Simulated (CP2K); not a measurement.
# Core excitations of trifluoroethanol, part 2 of 2

Wanted: line positions and strengths at the C K edge of trifluoroethanol.

CP2K 2026.2; core excitations of trifluoroethanol by linear-response TDDFT with core-valence separation.

So far. Step 2 (Geometry): The optimisation converged. Bond lengths (Å): O1–C2 1.421, C2–C3 1.528, C3–F4 1.379, C3–F5 1.372, C3–F6 1.361, O–H 0.974, C–H 1.097 to 1.103. Step 4 (GW2X correction, C K edge): Against PBEh(45%) in aug-cc-pVDZ, the leading lines move by +6.65 eV (C2, to 292.01) and +7.01 eV (C3, to 296.70).

### 5. Another basis, C K edge

Level of this step: core excitations by linear-response TDDFT with core-valence separation, all-electron GAPW, PBEh(45%) (CP2K).

Changed: basis from aug-cc-pVDZ to aug-pc-1.

The input, run.inp:

```
&GLOBAL
  PROJECT mol
  RUN_TYPE ENERGY
  PRINT_LEVEL LOW
  PREFERRED_DIAG_LIBRARY SCALAPACK
&END GLOBAL
&FORCE_EVAL
  &DFT
    BASIS_SET_FILE_NAME EMSL_BASIS_SETS
    POTENTIAL_FILE_NAME POTENTIAL
    AUTO_BASIS RI_XAS MEDIUM
    CHARGE 0
    &MGRID
      CUTOFF 300
      REL_CUTOFF 50
      NGRIDS 5
    &END MGRID
    &QS
      METHOD GAPW
    &END QS
    &POISSON
      PERIODIC NONE
      PSOLVER WAVELET
    &END POISSON
    &SCF
      SCF_GUESS ATOMIC
      EPS_SCF 1.0E-07
      MAX_SCF 60
    &END SCF
    &XC
      &XC_FUNCTIONAL
        &HYB_GGA_XC_PBEH
          _BETA 0.45
        &END HYB_GGA_XC_PBEH
      &END XC_FUNCTIONAL
      &HF
        FRACTION 0.45
        &MEMORY
          MAX_MEMORY 3600
        &END MEMORY
      &END HF
    &END XC
    &XAS_TDP
      &DONOR_STATES
        DEFINE_EXCITED BY_INDEX
        ATOM_LIST 2 3
        STATE_TYPES 1s 1s
        N_SEARCH 6
        LOCALIZE
      &END DONOR_STATES
      TAMM_DANCOFF T
      N_EXCITED 30
      GRID C 150 200
      &KERNEL
        RI_REGION 3
        &XC_FUNCTIONAL
          &HYB_GGA_XC_PBEH
            _BETA 0.45
          &END HYB_GGA_XC_PBEH
        &END XC_FUNCTIONAL
        &EXACT_EXCHANGE
          FRACTION 0.45
        &END EXACT_EXCHANGE
      &END KERNEL
    &END XAS_TDP
    &LOCALIZE
    &END LOCALIZE
  &END DFT
  &SUBSYS
    &CELL
      ABC 12 12 12
      PERIODIC NONE
    &END CELL
    &TOPOLOGY
      &CENTER_COORDINATES
      &END CENTER_COORDINATES
    &END TOPOLOGY
    &COORD
      O    -1.614983   -0.261800    0.181591
      C    -0.408841    0.467738    0.361435
      C     0.819714   -0.295453   -0.132196
      F     0.675814   -0.626864   -1.462725
      F     1.951342    0.469613   -0.004700
      F     1.039385   -1.453476    0.547779
      H    -1.754122   -0.383547   -0.774648
      H    -0.291643    0.641264    1.438069
      H    -0.416665    1.442526   -0.154605
    &END COORD
    &KIND O
      BASIS_SET aug-pc-1
      POTENTIAL ALL
    &END KIND
    &KIND C
      BASIS_SET aug-pc-1
      POTENTIAL ALL
    &END KIND
    &KIND F
      BASIS_SET aug-pc-1
      POTENTIAL ALL
    &END KIND
    &KIND H
      BASIS_SET aug-pc-1
      POTENTIAL ALL
    &END KIND
  &END SUBSYS
&END FORCE_EVAL
```

The run is started by

```console
OMP_NUM_THREADS=2 cp2k.psmp -i run.inp -o run.out
```

Numbers of over 12 decimals in the logs are rounded to 6 here.

Log:

```text
 [... SCF ...]
 Total energy:                                              -452.261784
 [...]
  # Start of calculations for donor state of type 1s for atom   2 of kind C
    The following localized MO(s) have been associated with the donor state(s)
    based on the overlap with the components of a minimal STO basis:
                                             Spin   MO index     overlap(sum)
                                                1          6          0.99676
[...]
Mulliken population analysis retricted to the associated MO(s) yields:
                                                  Spin  MO index     charge
                                                     1         5      0.998
    Calculations done:
    First singlet XAS excitation energy (eV):                289.488973
  !===========================================================================!
  !     End of TDDFPT driven X-rays absorption spectroscopy calculations      !
  !===========================================================================!
 ENERGY| Total FORCE_EVAL ( QS ) energy [hartree]           -452.261784
```

Elapsed: 44 s, on 2 threads of Arm Neoverse V2, shared host; peak memory 1.6 GiB.

Against PBEh(45%) in aug-cc-pVDZ, the leading lines move by -0.25 eV (C2, to 285.11) and -0.20 eV (C3, to 289.49); the strength of C2's goes from 0.0292 to 0.0306.

```csv
atom,energy (eV),states,"strength, one atom"
"C2 (bonded to C, O and 2 H)",285.11,1,0.0306
,286.09,1,0.0154
,286.28,1,0.0274
,287.18,1,0.0054
C3 (bonded to C and 3 F),289.49,1,0.0829
,289.81,1,0.0921
,291.14,1,0.0221
,291.89,1,0.0319
```

### 6. Full TDDFT, C K edge

Changed: the Tamm–Dancoff approximation dropped. The orbitals of the earlier run with this functional and basis are copied in, so most of the SCF is skipped.

The input, run.inp:

```
&GLOBAL
  PROJECT mol
  RUN_TYPE ENERGY
  PRINT_LEVEL LOW
  PREFERRED_DIAG_LIBRARY SCALAPACK
&END GLOBAL
&FORCE_EVAL
  &DFT
    BASIS_SET_FILE_NAME EMSL_BASIS_SETS
    POTENTIAL_FILE_NAME POTENTIAL
    AUTO_BASIS RI_XAS MEDIUM
    CHARGE 0
    &MGRID
      CUTOFF 300
      REL_CUTOFF 50
      NGRIDS 5
    &END MGRID
    &QS
      METHOD GAPW
    &END QS
    &POISSON
      PERIODIC NONE
      PSOLVER WAVELET
    &END POISSON
    &SCF
      SCF_GUESS RESTART
      EPS_SCF 1.0E-07
      MAX_SCF 60
    &END SCF
    &XC
      &XC_FUNCTIONAL
        &HYB_GGA_XC_PBEH
          _BETA 0.45
        &END HYB_GGA_XC_PBEH
      &END XC_FUNCTIONAL
      &HF
        FRACTION 0.45
        &MEMORY
          MAX_MEMORY 3600
        &END MEMORY
      &END HF
    &END XC
    &XAS_TDP
      &DONOR_STATES
        DEFINE_EXCITED BY_INDEX
        ATOM_LIST 2 3
        STATE_TYPES 1s 1s
        N_SEARCH 6
        LOCALIZE
      &END DONOR_STATES
      TAMM_DANCOFF F
      N_EXCITED 30
      GRID C 150 200
      &KERNEL
        RI_REGION 3
        &XC_FUNCTIONAL
          &HYB_GGA_XC_PBEH
            _BETA 0.45
          &END HYB_GGA_XC_PBEH
        &END XC_FUNCTIONAL
        &EXACT_EXCHANGE
          FRACTION 0.45
        &END EXACT_EXCHANGE
      &END KERNEL
    &END XAS_TDP
    &LOCALIZE
    &END LOCALIZE
  &END DFT
  &SUBSYS
    &CELL
      ABC 12 12 12
      PERIODIC NONE
    &END CELL
    &TOPOLOGY
      &CENTER_COORDINATES
      &END CENTER_COORDINATES
    &END TOPOLOGY
    &COORD
      O    -1.614983   -0.261800    0.181591
      C    -0.408841    0.467738    0.361435
      C     0.819714   -0.295453   -0.132196
      F     0.675814   -0.626864   -1.462725
      F     1.951342    0.469613   -0.004700
      F     1.039385   -1.453476    0.547779
      H    -1.754122   -0.383547   -0.774648
      H    -0.291643    0.641264    1.438069
      H    -0.416665    1.442526   -0.154605
    &END COORD
    &KIND O
      BASIS_SET aug-cc-pVDZ
      POTENTIAL ALL
    &END KIND
    &KIND C
      BASIS_SET aug-cc-pVDZ
      POTENTIAL ALL
    &END KIND
    &KIND F
      BASIS_SET aug-cc-pVDZ
      POTENTIAL ALL
    &END KIND
    &KIND H
      BASIS_SET aug-cc-pVDZ
      POTENTIAL ALL
    &END KIND
  &END SUBSYS
&END FORCE_EVAL
```

Log:

```text
 [... SCF ...]
 Total energy:                                              -452.396500
 [...]
  # Start of calculations for donor state of type 1s for atom   2 of kind C
    The following localized MO(s) have been associated with the donor state(s)
    based on the overlap with the components of a minimal STO basis:
                                             Spin   MO index     overlap(sum)
                                                1          6          0.99377
[...]
Mulliken population analysis retricted to the associated MO(s) yields:
                                                  Spin  MO index     charge
                                                     1         5      0.997
    Calculations done:
    First singlet XAS excitation energy (eV):                289.688927
  !===========================================================================!
  !     End of TDDFPT driven X-rays absorption spectroscopy calculations      !
  !===========================================================================!
 ENERGY| Total FORCE_EVAL ( QS ) energy [hartree]           -452.396500
```

It took 20 s on 2 threads; peak memory 1.5 GiB.

Against PBEh(45%) in aug-cc-pVDZ, the leading lines stay where they were.

### 7. The C K edge level by level

```csv
level,exact exchange (%),C2 (eV),C3 (eV)
PBEh(45%),45,285.36,289.69
PBEh(45%) + GW2X,45,292.01,296.70
```

Leading lines.

### 8. Summary of results

| Quantity | Value |
| --- | --- |
| C 1s ionisation energy, PBEh(45%) + GW2X | C2 295.09 and C3 300.32 eV |
| C K edge, leading lines, PBEh(45%) + GW2X | C2 292.01 eV and C3 296.70 eV |

At PBEh(45%) + GW2X the leading lines run from C2 (bonded to C, O and 2 H) to C3 (bonded to C and 3 F) over 4.69 eV. Lines are vertical, at one geometry, with no vibrational structure. GW2X ionisation energies and lines can be off by 1 to 2 eV either way, and a good line position may hide errors that cancel. These values hold no scalar relativity, about 0.1 eV for C 1s. Rydberg lines, and the discretised continuum above threshold, depend on the basis and the box.

[Banner, clock and machine lines of the logs are left out without a mark of their own.]

[Logs are printed without paths, hosts, clocks, repeated set-up lines and the standing remarks that a program may print on its own settings, such as how far it seeks lower states.]

[Hosts, paths, dates, database ids (printed as entryN), source tags and the programs' standing remarks are cut or masked in the printed files.]
